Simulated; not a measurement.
**How fast states decay through BaCaH2I2**

Aim: relax a made-up compound, BaCaH2I2, and see how good a tunnel barrier it would be. It is built by putting Ca for part of the Ba in the BaHI structure of space group P4/nmm, with the volume rescaled by atomic radii. The parent structure comes from the Materials Project.

Program: an electronic-structure code. Level of theory: PBE DFT, plane waves, PAW files, in the first sound run; inputs show where later runs differ. Results are calculated unless marked as measured.

The structure was built from a prototype and need not be the compound's stable phase.

### 1. Starting point

The structure is tetragonal, space group P4mm (No. 99). Conventional cell: a = 4.614 Å, b = 4.614 Å, c = 7.537 Å, α = 90.00°, β = 90.00°, γ = 90.00°. Nearest to Ca lie 4 H at 2.65 Å and 6 I at 3.50 to 3.87 Å. Ba has 4 H at 2.65 Å and 6 I at 3.50 to 3.87 Å nearest. H has 2 Ca at 2.65 Å and 2 Ba at 2.65 Å nearest. I has 4 H at 3.45 Å and 4 Ca at 3.50 Å and 2 Ba at 3.67 to 3.87 Å nearest. Nearest to I lie 4 H at 3.45 Å and 4 Ba at 3.50 Å and 2 Ca at 3.67 to 3.87 Å. It derives from BaHI. Ca for part of the Ba in the BaHI structure of space group P4/nmm. Farther neighbours and most contacts between anions are not listed.

### 2. Relaxing the new crystal

The substituted atoms don't fit the parent's cell, so cell and atoms relax together. A small smearing keeps the run stable in case the gap closes on the way.

File input.yaml:

```yaml
crystal:
  lattice:
    - [4.6144146402, 0.0, 0.0]
    - [0.0, 4.6144146402, 0.0]
    - [0.0, 0.0, 7.5366254836]
  atoms:
    - { symbol: Ca, position: [0.5, 0.0, 0.8268958] }
    - { symbol: Ba, position: [0.0, 0.5, 0.1731042] }
    - { symbol: H, position: [0.5, 0.5, 0.0] }
    - { symbol: H, position: [0.0, 0.0, 0.0] }
    - { symbol: I, position: [0.0, 0.5, 0.659566] }
    - { symbol: I, position: [0.5, 0.0, 0.340434] }
kpoints:
  mp_grid: { grid: [6, 6, 4] }
scf:
  occupations: { method: gaussian, width: 0.03 }
hamiltonian:
  xc: pbe
output:
  forces: true
  stress: true
relax:
  f_tol: 0.02
  max_steps: 60
  cell: {}
```

On the command line:

```bash
> dft run input.yaml --threads 2 --pin off --max-ram 4096MiB --backend cpu --events-out ev --progress --plain --runs-dir out
```

Numbers of over 12 decimals in the logs are rounded to 6 here.

The program printed:

```text
Engine: dft, aarch64-unknown-linux-gnu
Pseudopotentials: kind: paw
Pseudopotential: Ca, paw, valence charge 10, recommended cutoff 420 eV (normal), Ca.paw
Pseudopotential: Ba, paw, valence charge 10, recommended cutoff 420 eV (normal), Ba.paw
Pseudopotential: H, paw, valence charge 1, recommended cutoff 420 eV (normal), H.paw
Pseudopotential: I, paw, valence charge 17, recommended cutoff 420 eV (normal), I.paw
Functional definition: PBE
  parameter kappa = 0.804
  parameter beta = 0.066725
  exchange = pbe_x(kappa = kappa, mu = beta*pi^2/3)
  correlation = pbe_c(beta = beta)
Crystal: 6 atoms, lattice volume = 160.476 Å³
Basis set: ecut = 420 eV, 3185 PW (Γ), exchange–correlation on 64×64×108 points (8 copies of the dense FFT grid, shifted against one another)
Bands: 34, of which v1, the nominal top of the filled ones, is band 28 counted from 1 (27 counted from 0)
Symmetry: 8 space group operations
Space group: P4mm (ITA 99), of the structure as read, at distance tolerance 5.4e-5 Å
k-points: 30 of 144 (time reversal used)
Non-local potential: Ca, projectors of the file, l = 0: 3, l = 1: 2, l = 2: 2
Non-local potential: Ba, projectors of the file, l = 0: 3, l = 1: 2, l = 2: 2, l = 3: 2
Non-local potential: H, projectors of the file, l = 0: 2, l = 1: 1
Non-local potential: I, projectors of the file, l = 0: 2, l = 1: 2, l = 2: 2, l = 3: 2
PAW form: soft (Blöchl's): semilocal exchange-correlation on the pseudo side does not see the compensation charge
PAW one-centre angular grid: Ca, 110 points (default); XC on 64 Gauss nodes
PAW one-centre angular grid: Ba, 194 points (default); XC on 64 Gauss nodes
PAW one-centre angular grid: H, 110 points (default); XC on 64 Gauss nodes
PAW one-centre angular grid: I, 590 points (default); XC on 64 Gauss nodes
Initial density: superposition of atomic densities (neutral atoms: chi_scale 0, normalization atom), corrected by the library's trained network
Initial wavefunctions: pseudopotential atomic-orbital guess
Functional: x = pbe(κ = 0.804, μ = 0.219515), c = pbe(β = 0.066725)
SCF iter   1: F=—  HF=-22830.492878 eV  |F-HF|=—  |Δ(HF+E_count)|=         —  Δρ=1.19e-3  dr2=3.56e-3  ethr=1.77e-3  ⟨swp⟩=11.5  Hψ=6291  notcnv=0  defer=1
preconditioner: auto → Resta (q_TF=auto, 2.289 Å⁻¹)  ε∞=3.4  [insulator: Δε(μ)=2.354 eV  Ē_g=9.557 eV  σ=0.030 eV  W_gap=1.00  n_scr=36 (ndim 8)  ℏωp=14.9 eV  f_vac=0.000  D(μ)=0.00/eV (n_scr^D=0)  ε∞_Penn≈3.4]
SCF iter   2: F=—  HF=-22830.493870 eV  |F-HF|=—  |Δ(HF+E_count)|=   9.92e-4  Δρ=6.98e-4  dr2=1.12e-3  ethr=6.37e-6  ⟨swp⟩=2.4  Hψ=2236  notcnv=0  defer=35
SCF iter   3: F=—  HF=-22830.494439 eV  |F-HF|=—  |Δ(HF+E_count)|=   5.69e-4  Δρ=2.25e-4  dr2=8.78e-5  ethr=2.01e-6  ⟨swp⟩=3.0  Hψ=1891  notcnv=0  defer=35
SCF iter   4: F=—  HF=-22830.494478 eV  |F-HF|=—  |Δ(HF+E_count)|=   3.90e-5  Δρ=7.81e-5  dr2=1.30e-5  ethr=1.57e-7  ⟨swp⟩=2.0  Hψ=1801  notcnv=0  defer=35
SCF iter   5: F=—  HF=-22830.494486 eV  |F-HF|=—  |Δ(HF+E_count)|=   8.16e-6  Δρ=1.44e-5  dr2=4.37e-7  ethr=2.33e-8  ⟨swp⟩=3.0  Hψ=1759  notcnv=0  defer=35
SCF iter   6: F=-22830.494487 eV  HF=-22830.494487 eV  |F-HF|=9.86e-10  |Δ(HF+E_count)|=   2.75e-7  Δρ=3.88e-6  dr2=2.91e-8  ethr=1.79e-10  ⟨swp⟩=5.0  Hψ=4484  notcnv=0
SCF 1 converged in 6 iterations: F = -22830.494487 eV  dr2 = 2.91e-8
  greatest PAW one-centre occupation: 0.999 electrons in one spin orbital (limit 2), on the I atom at site 5 (counted from 0), in its partial waves of l = 2
relax step   1: F+E_penalty+E_count = -22830.49448669 eV  Δ(F+E_penalty+E_count) = +0.000e0 eV  max|allowed force component| = 3.997e-1 eV/Å  Δτ_max = 0.0000 Å  P = -0.794 GPa  Ω = 160.476 Å³  (6 SCF iters, dr2 threshold 1.00e-7 eV, accepted)
Crystal: 6 atoms, lattice volume = 155.264 Å³
Basis set: ecut = 420 eV, 3033 PW (Γ), exchange–correlation on 64×64×108 points (8 copies of the dense FFT grid, shifted against one another)
Initial density: handed on by an earlier stage of this run
Initial wavefunctions: those handed on with the density
iter 1 solved again at ethr=1.00e-3 eV; its pass at ethr=3.10e-3 eV (dr2=5.63e-1 eV) is discarded
SCF iter   1: F=—  HF=-22830.758551 eV  |F-HF|=—  |Δ(HF+E_count)|=         —  Δρ=1.31e-2  dr2=5.75e-1  ethr=1.00e-3  ⟨swp⟩=1.2  Hψ=6299  notcnv=0
preconditioner: auto → Resta (q_TF=auto, 2.302 Å⁻¹)  ε∞=3.6  [insulator: Δε(μ)=2.187 eV  Ē_g=9.489 eV  σ=0.030 eV  W_gap=1.00  n_scr=36 (ndim 8)  ℏωp=15.2 eV  f_vac=0.000  D(μ)=0.00/eV (n_scr^D=0)  ε∞_Penn≈3.6]
SCF iter   2: F=—  HF=-22830.615383 eV  |F-HF|=—  |Δ(HF+E_count)|=   1.43e-1  Δρ=5.44e-3  dr2=7.77e-2  ethr=1.00e-3  ⟨swp⟩=3.7  Hψ=1692  notcnv=0
SCF iter   3: F=—  HF=-22830.594841 eV  |F-HF|=—  |Δ(HF+E_count)|=   2.05e-2  Δρ=1.45e-3  dr2=3.98e-3  ethr=1.39e-4  ⟨swp⟩=4.1  Hψ=1904  notcnv=0  defer=19
SCF iter   4: F=—  HF=-22830.593954 eV  |F-HF|=—  |Δ(HF+E_count)|=   8.87e-4  Δρ=2.68e-4  dr2=1.28e-4  ethr=7.10e-6  ⟨swp⟩=2.1  Hψ=1943  notcnv=0  defer=23
SCF iter   5: F=—  HF=-22830.593986 eV  |F-HF|=—  |Δ(HF+E_count)|=   3.23e-5  Δρ=6.81e-5  dr2=6.82e-6  ethr=2.29e-7  ⟨swp⟩=2.4  Hψ=1786  notcnv=0  defer=23
SCF iter   6: F=-22830.593992 eV  HF=-22830.593992 eV  |F-HF|=7.65e-8  |Δ(HF+E_count)|=   5.91e-6  Δρ=1.66e-5  dr2=4.49e-7  ethr=1.07e-9  ⟨swp⟩=5.3  Hψ=4522  notcnv=0
SCF 2 converged in 6 iterations: F = -22830.593992 eV  dr2 = 4.49e-7
relax step   2: F+E_penalty+E_count = -22830.59399193 eV  Δ(F+E_penalty+E_count) = -9.951e-2 eV  max|allowed force component| = 2.813e-1 eV/Å  Δτ_max = 0.1867 Å  P = +0.116 GPa  Ω = 155.264 Å³  energy of the carried Pulay correction = +1.049e-3 eV  (6 SCF iters, dr2 threshold 6.00e-7 eV, accepted)
Crystal: 6 atoms, lattice volume = 155.664 Å³
iter 1 solved again at ethr=1.18e-4 eV; its pass at ethr=3.10e-3 eV (dr2=6.60e-2 eV) is discarded
SCF iter   1: F=—  HF=-22830.649514 eV  |F-HF|=—  |Δ(HF+E_count)|=         —  Δρ=4.44e-3  dr2=5.96e-2  ethr=1.18e-4  ⟨swp⟩=2.1  Hψ=6143  notcnv=0
preconditioner: auto → Resta (q_TF=auto, 2.301 Å⁻¹)  ε∞=3.4  [insulator: Δε(μ)=2.353 eV  Ē_g=9.779 eV  σ=0.030 eV  W_gap=1.00  n_scr=36 (ndim 8)  ℏωp=15.2 eV  f_vac=0.000  D(μ)=0.00/eV (n_scr^D=0)  ε∞_Penn≈3.4]
SCF iter   2: F=—  HF=-22830.634016 eV  |F-HF|=—  |Δ(HF+E_count)|=   1.55e-2  Δρ=1.81e-3  dr2=6.73e-3  ethr=1.06e-4  ⟨swp⟩=3.1  Hψ=2006  notcnv=0
SCF iter   3: F=—  HF=-22830.632235 eV  |F-HF|=—  |Δ(HF+E_count)|=   1.78e-3  Δρ=5.59e-4  dr2=4.61e-4  ethr=1.20e-5  ⟨swp⟩=2.6  Hψ=1937  notcnv=0
SCF iter   4: F=—  HF=-22830.632143 eV  |F-HF|=—  |Δ(HF+E_count)|=   9.22e-5  Δρ=8.49e-5  dr2=1.42e-5  ethr=8.23e-7  ⟨swp⟩=2.0  Hψ=1657  notcnv=0
[...]
relax step   7: F+E_penalty+E_count = -22830.71922031 eV  Δ(F+E_penalty+E_count) = -3.720e-4 eV  max|allowed force component| = 9.068e-2 eV/Å  Δτ_max = 0.0486 Å  P = -0.138 GPa  Ω = 167.844 Å³  energy of the carried Pulay correction = -1.427e-3 eV  (7 SCF iters, dr2 threshold 3.39e-7 eV, accepted)
relax step   8: F+E_penalty+E_count = -22830.72118206 eV  Δ(F+E_penalty+E_count) = -1.962e-3 eV  max|allowed force component| = 1.816e-2 eV/Å  Δτ_max = 0.0168 Å  P = +0.010 GPa  Ω = 166.698 Å³  energy of the carried Pulay correction = -1.209e-3 eV  (6 SCF iters, dr2 threshold 5.14e-7 eV, accepted)
relax step   9: F+E_penalty+E_count = -22830.72136671 eV  Δ(F+E_penalty+E_count) = -1.846e-4 eV  max|allowed force component| = 3.599e-3 eV/Å  Δτ_max = 0.0052 Å  P = -0.003 GPa  Ω = 166.498 Å³  energy of the carried Pulay correction = -1.171e-3 eV  (8 SCF iters, accepted)
relax step  10: F+E_penalty+E_count = -22830.72138727 eV  Δ(F+E_penalty+E_count) = -2.057e-5 eV  max|allowed force component| = 7.576e-4 eV/Å  Δτ_max = 0.0028 Å  P = +0.000 GPa  Ω = 166.604 Å³  energy of the carried Pulay correction = -1.191e-3 eV  (8 SCF iters, accepted)
relax step  11: F+E_penalty+E_count = -22830.73715295 eV  Δ(F+E_penalty+E_count) = -1.577e-2 eV  max|allowed force component| = 1.699e-3 eV/Å  Δτ_max = 0.0000 Å  P = +0.145 GPa  Ω = 166.604 Å³  stress off target by 4.13e-1 GPa  SCF on the basis re-selected at this cell (its energy is not comparable with the rows above)  (7 SCF iters)
relax step  12: F+E_penalty+E_count = -22830.74603421 eV  Δ(F+E_penalty+E_count) = -8.881e-3 eV  max|allowed force component| = 2.534e-2 eV/Å  Δτ_max = 0.0333 Å  P = +0.066 GPa  Ω = 169.546 Å³  energy of the carried Pulay correction = -5.848e-4 eV  (6 SCF iters, dr2 threshold 4.27e-7 eV, accepted)
relax step  13: F+E_penalty+E_count = -22830.75216936 eV  Δ(F+E_penalty+E_count) = -6.135e-3 eV  max|allowed force component| = 1.408e-2 eV/Å  Δτ_max = 0.0558 Å  P = +0.107 GPa  Ω = 173.874 Å³  energy of the carried Pulay correction = -1.525e-3 eV  (7 SCF iters, dr2 threshold 1.42e-7 eV, accepted)
relax step  14: F+E_penalty+E_count = -22830.75276766 eV  Δ(F+E_penalty+E_count) = -5.983e-4 eV  max|allowed force component| = 1.227e-2 eV/Å  Δτ_max = 0.0313 Å  P = +0.040 GPa  Ω = 176.406 Å³  energy of the carried Pulay correction = -2.114e-3 eV  (7 SCF iters, dr2 threshold 3.55e-8 eV, accepted)
relax step  15: F+E_penalty+E_count = -22830.75239818 eV  Δ(F+E_penalty+E_count) = +3.695e-4 eV  max|allowed force component| = 3.002e-2 eV/Å  Δτ_max = 0.0238 Å  P = -0.019 GPa  Ω = 178.219 Å³  energy of the carried Pulay correction = -2.554e-3 eV  (8 SCF iters, dr2 threshold 6.57e-9 eV, accepted)
relax step  16: F+E_penalty+E_count = -22830.75261338 eV  Δ(F+E_penalty+E_count) = -2.152e-4 eV  max|allowed force component| = 5.274e-3 eV/Å  Δτ_max = 0.0041 Å  P = +0.004 GPa  Ω = 178.023 Å³  energy of the carried Pulay correction = -2.507e-3 eV  (5 SCF iters, dr2 threshold 5.63e-8 eV, accepted)
Basis set: ecut = 420 eV, 3449 PW (Γ), exchange–correlation on 60×60×144 points (8 copies of the dense FFT grid, shifted against one another)
iter 1 solved again at ethr=1.75e-6 eV; its pass at ethr=3.10e-3 eV (dr2=9.78e-4 eV) is discarded
SCF iter   1: F=—  HF=-22830.729749 eV  |F-HF|=—  |Δ(HF+E_count)|=         —  Δρ=8.32e-4  dr2=3.45e-5  ethr=1.75e-6  ⟨swp⟩=3.1  Hψ=8839  notcnv=0
preconditioner: auto → Resta (q_TF=auto, 2.250 Å⁻¹)  ε∞=3.1  [insulator: Δε(μ)=2.963 eV  Ē_g=9.698 eV  σ=0.030 eV  W_gap=1.00  n_scr=38 (ndim 8)  ℏωp=14.2 eV  f_vac=0.115  D(μ)=0.00/eV (n_scr^D=0)  ε∞_Penn≈3.1]
SCF iter   2: F=—  HF=-22830.748635 eV  |F-HF|=—  |Δ(HF+E_count)|=   1.89e-2  Δρ=4.19e-4  dr2=7.91e-6  ethr=6.17e-8  ⟨swp⟩=2.3  Hψ=1499  notcnv=0
SCF iter   3: F=—  HF=-22830.755808 eV  |F-HF|=—  |Δ(HF+E_count)|=   7.17e-3  Δρ=4.48e-5  dr2=3.64e-7  ethr=1.41e-8  ⟨swp⟩=2.0  Hψ=1541  notcnv=0
SCF iter   4: F=—  HF=-22830.755888 eV  |F-HF|=—  |Δ(HF+E_count)|=   8.01e-5  Δρ=4.76e-6  dr2=1.57e-8  ethr=6.50e-10  ⟨swp⟩=2.1  Hψ=1686  notcnv=0
SCF iter   5: F=—  HF=-22830.755888 eV  |F-HF|=—  |Δ(HF+E_count)|=   5.82e-7  Δρ=1.02e-6  dr2=2.12e-9  ethr=2.81e-11  ⟨swp⟩=2.0  Hψ=1860  notcnv=0
SCF iter   6: F=—  HF=-22830.755888 eV  |F-HF|=—  |Δ(HF+E_count)|=   8.40e-9  Δρ=3.11e-7  dr2=3.48e-10  ethr=3.78e-12  ⟨swp⟩=2.2  Hψ=1728  notcnv=0
SCF iter   7: F=-22830.755888 eV  HF=-22830.755888 eV  |F-HF|=6.18e-11  |Δ(HF+E_count)|=  4.40e-10  Δρ=9.01e-8  dr2=2.57e-11  ethr=1.00e-12  ⟨swp⟩=5.0  Hψ=4421  notcnv=0
SCF 17 converged in 7 iterations: F = -22830.755888 eV  dr2 = 2.57e-11
relax step  17: F+E_penalty+E_count = -22830.75588823 eV  Δ(F+E_penalty+E_count) = -3.275e-3 eV  max|allowed force component| = 5.097e-3 eV/Å  Δτ_max = 0.0000 Å  P = +0.008 GPa  Ω = 178.023 Å³  stress off target by 3.44e-2 GPa  SCF on the basis re-selected at this cell (its energy is not comparable with the rows above)  (7 SCF iters)
basis re-selected at this cell: Δ(F+E_penalty+E_count) = -3.275e-3 eV, ΔP = +0.004 GPa vs the last step (what re-selecting the basis moved, of the pressure what is left beyond the Pulay correction that the steps carried, after the strain that the cell walked since its last selection, with what the two solves' SCF thresholds leave and, on support functions, any second-order correction that the steps lacked; it is no measure of the basis error at this ecutwfc). The dense FFT grid was sized anew with the basis: this SCF ran on 30×30×72 points, the steps before it on 30×30×60, so part of this shift can come from that change (see relax.cell in the input reference). [rest of the remark cut]
SCF converged after 7 iterations
Free energy (F): -22830.755888 eV
Harris-Foulkes:  -22830.755888 eV  (|F-HF|=6.18e-11)
Internal energy: -22830.755888 eV  (E = F + TS)
E sigma→0 (E₀):  -22830.755888 eV
Fermi energy:    5.797887 eV
--- Per-component energies (eV) ---
  E_band       = -1016.371152
  E_kinetic    = 850.092625
  E_local      = -5550.676589  (includes V_loc(G=0)·N_el)
  E_nonlocal   = -57.823767
  E_hartree    = 2633.384406
  E_xc         = -580.259231
  E_vxc        = -588.278177  (∫ρ·V_xc dr)
  E_paw        = -15718.602165  (= ΣΔE_a)
  E_vpaw       = -936.451751  (= ΣTr[D̂ρ^β])
  E_aug_tail   = -0.002376  (compensation charges beyond the density's cutoff)
  E_ewald      = -4406.868791
  E_smearing   = -0.000000  (= −TS)
  E_closure    = 0.000000  (closes the sum)
  Σ components = -22830.755888   (vs F -22830.755888, Δ=0.00e0)
--- Forces (eV/Å), atoms counted from 1 ---
  atom   1  Ca    -0.00000000     0.00000000    -0.00043136
  atom   2  Ba     0.00000000     0.00000000     0.00509695
  atom   3  H     -0.00000000     0.00000000    -0.00203911
  atom   4  H      0.00000000    -0.00000000    -0.00203911
  atom   5  I     -0.00000000     0.00000000    -0.00033432
  atom   6  I     -0.00000000    -0.00000000    -0.00025584
  max |Σ_I F_I| component: 2.79e-6 eV/Å
--- Stress (GPa, compression-positive) ---
       -0.005636      -0.000000       0.000000
       -0.000000      -0.005636      -0.000000
        0.000000      -0.000000       0.034411
  P = ⅓ Tr σ = 0.0077 GPa (0.077 kbar)
--- Relaxed structure (15 steps of the walk, 15 accepted, 2 SCFs on fresh bases) ---
  F+E_penalty+E_count = -22830.75588823 eV   max|allowed force component| = 5.097e-3 eV/Å   (the final SCF, on the basis selected at the relaxed cell)
  cell:  # Å, volume = 178.0230 Å³
    - [4.284950, 0, 2.294166217145263e-16]
    - [0, 4.284950, 0]
    - [3.7470129851620354e-16, 0, 9.695820]
  atoms:
    - { symbol: Ca, position: [0.5, 0, 0.861984] }
    - { symbol: Ba, position: [-1.0346447361561729e-17, 0.500000, 0.140499] }
    - { symbol: H, position: [0.500000, 0.500000, -0.015312] }
    - { symbol: H, position: [-4.858989090682477e-18, 0, -0.015312] }
    - { symbol: I, position: [1.5799472224299118e-17, 0.500000, 0.709355] }
    - { symbol: I, position: [0.500000, 0, 0.318786] }
```

It took 2.4 min on 2 threads of Arm Neoverse V1, shared host; peak memory 0.5 GiB.

The steps of the relaxation:

| step | energy less that of the first step (eV) | largest force component (eV/Å) | pressure (GPa) | volume (Å³) |
| --- | --- | --- | --- | --- |
| 1 | 0.0000 | 0.3997 | -0.79 | 160.48 |
| 2 | -0.0995 | 0.2813 | 0.12 | 155.26 |
| 3 | -0.1377 | 0.0355 | 0.15 | 155.66 |
| 4 | -0.1709 | 0.1083 | -0.30 | 160.31 |
| 5 | -0.2052 | 0.1077 | 0.27 | 160.74 |
| 6 | -0.2244 | 0.0736 | 0.25 | 164.21 |
| 7 | -0.2247 | 0.0907 | -0.14 | 167.84 |
| 8 | -0.2267 | 0.0182 | 0.01 | 166.70 |
| 9 | -0.2269 | 0.0036 | 0.00 | 166.50 |
| 10 | -0.2269 | 0.0008 | 0.00 | 166.60 |
| 11* | -0.2427 | 0.0017 | 0.14 | 166.60 |
| 12 | -0.2515 | 0.0253 | 0.07 | 169.55 |
| 13 | -0.2577 | 0.0141 | 0.11 | 173.87 |
| 14 | -0.2583 | 0.0123 | 0.04 | 176.41 |
| 15 | -0.2579 | 0.0300 | -0.02 | 178.22 |
| 16 | -0.2581 | 0.0053 | 0.00 | 178.02 |
| 17* | -0.2614 | 0.0051 | 0.01 | 178.02 |

Relaxation steps marked * repeat the geometry before them on a plane-wave basis chosen anew for their cell, so energy and pressure can jump there.

Forces are held to the 8 operations that the run works with; a distortion that breaks them can't arise in this run.

| cell as run | before | after | change |
| --- | --- | --- | --- |
| a (Å) | 4.614 | 4.285 | -7.1 % |
| b (Å) | 4.614 | 4.285 | -7.1 % |
| c (Å) | 7.537 | 9.696 | +28.6 % |
| volume (Å³/atom) | 26.75 | 29.67 | +10.9 % |

The atoms that moved most (Å, as changes of fractional coordinates times the final cell):

| atom | dx | dy | dz | length |
| --- | --- | --- | --- | --- |
| I5 | 0.000 | 0.000 | 0.483 | 0.483 |
| Ca1 | 0.000 | 0.000 | 0.340 | 0.340 |
| Ba2 | 0.000 | 0.000 | -0.316 | 0.316 |
| I6 | 0.000 | 0.000 | -0.210 | 0.210 |
| H4 | 0.000 | 0.000 | -0.148 | 0.148 |
| H3 | 0.000 | 0.000 | -0.148 | 0.148 |

Numbers from this step:

```yaml
free_energy: -22830.7559 eV
fermi_energy: 5.798 eV
pressure: 0.007713 GPa
```

The largest force component on a free atom ends at 0.0051 eV/Å.

### 3. The bulk crystal and its band edges

The energy window and the wavevectors of the next steps follow from the band edges, so these are searched first, off the mesh as well.

File input.yaml:

```yaml
crystal:
  lattice:
    - [4.2849496986, 0.0, 0.0]
    - [0.0, 4.2849496986, 0.0]
    - [0.0, 0.0, 9.695819957]
  atoms:
    - { symbol: Ca, position: [0.5, 0.0, 0.861983641] }
    - { symbol: Ba, position: [0.0, 0.5, 0.1404993162] }
    - { symbol: H, position: [0.5, 0.5, -0.0153121906] }
    - { symbol: H, position: [0.0, 0.0, -0.0153121906] }
    - { symbol: I, position: [0.0, 0.5, 0.7093550665] }
    - { symbol: I, position: [0.5, 0.0, 0.3187863576] }
kpoints:
  mp_grid: { grid: [6, 6, 4] }
  band_path: { path: [VBM, CBM], npoints: 30 }
scf:
  occupations: { method: fixed }
hamiltonian:
  xc: pbe
output:
  eigenvalues: true
  write_potential: true
  write_density: true
  volumetric_format: npy
```

The program printed:

```text
[...]
Crystal: 6 atoms, lattice volume = 178.023 Å³
Basis set: ecut = 420 eV, 3449 PW (Γ)
Bands: 34, of which v1, the nominal top of the filled ones, is band 28 counted from 1 (27 counted from 0)
Symmetry: 8 space group operations
[...]
k-points: 30 of 144 (time reversal used)
[...]
SCF iter   1: F=—  HF=-22830.753684 eV  |F-HF|=—  |Δ(HF+E_count)|=         —  Δρ=1.11e-3  dr2=2.68e-3  ethr=1.77e-3  ⟨swp⟩=7.0  Hψ=4344  notcnv=0  defer=110
[...]
SCF iter   6: F=-22830.755892 eV  HF=-22830.755892 eV  |F-HF|=2.05e-9  |Δ(HF+E_count)|=   2.69e-7  Δρ=4.49e-6  dr2=5.60e-8  ethr=1.79e-10  ⟨swp⟩=16.7  Hψ=6723  notcnv=0
SCF 1 converged in 6 iterations: F = -22830.755892 eV  dr2 = 5.60e-8
[...]
NSCF: frozen V_eff on 40 k-points
[...]
SCF converged after 6 iterations
Free energy (F): -22830.755892 eV
[...]
Internal energy: -22830.755892 eV  (E = F + TS)
E sigma→0 (E₀):  -22830.755892 eV
Fermi energy:    4.317498 eV
[...]
--- Band table (eV; the first three rows and the last of 30) ---
  k-point 0: bands = [... 24 lower, 3.7146, 3.7463, 3.7998, 3.7998, 7.6552, 8.3382, 8.8789, 8.8789, ... 2 higher]
  k-point 1: bands = [... 24 lower, 3.6965, 3.8191, 3.8191, 4.0701, 7.6428, 8.2619, 8.7629, 8.8774, ... 2 higher]
  k-point 2: bands = [... 24 lower, 3.6828, 3.8339, 3.8339, 4.3175, 7.6306, 8.0917, 8.7499, 8.8759, ... 2 higher]
  k-point 29: bands = [... 24 lower, 2.9865, 3.3146, 3.4325, 3.4325, 7.5761, 8.8383, 8.8680, 9.7149, ... 2 higher]
```

Run time: 42 s. Hardware: 2 threads; peak memory 0.45 GiB; 84 s of CPU time.

In the SCF lines HF is the Harris–Foulkes energy and dr2 the Hartree energy of the density residual, in eV; the loop may stop once dr2 is under the threshold and the program's other checks hold. Hψ counts applications of the Hamiltonian.

Numbers from this step:

```
Fermi energy        : 4.317 eV
gap on the k-mesh   : 2.961 eV
gap on path         : 2.961 eV, by band count; negative where bands overlap
direct gap on path  : 3.313 eV
edge places on path : 0, 1.086 1/A along the path
```

The electronic bands at the labelled points (eV, zero at the Fermi level (highest filled level under fixed occupations); v1 is the highest filled band, c1 the lowest empty one):

| point | v4 | v3 | v2 | v1 | c1 | c2 | c3 | c4 |
| --- | --- | --- | --- | --- | --- | --- | --- | --- |
| VBM | -0.63 | -0.48 | -0.48 | 0.00 | 3.31 | 3.77 | 4.43 | 4.56 |
| halfway | -1.29 | -1.04 | -0.71 | -0.35 | 3.79 | 4.35 | 4.48 | 4.81 |
| CBM | -1.32 | -0.98 | -0.82 | -0.82 | 2.96 | 4.07 | 5.12 | 5.74 |

The searched edges give 2.96 eV, as on the mesh.

(Continued in part 2 of 3.)

[Logs are printed without paths, hosts, clocks, repeated set-up lines and the standing remarks that a program may print on its own settings, such as how far it seeks lower states.]

[Hosts, paths, dates, database ids (printed as entryN), source tags and the programs' standing remarks are cut or masked in the printed files.]
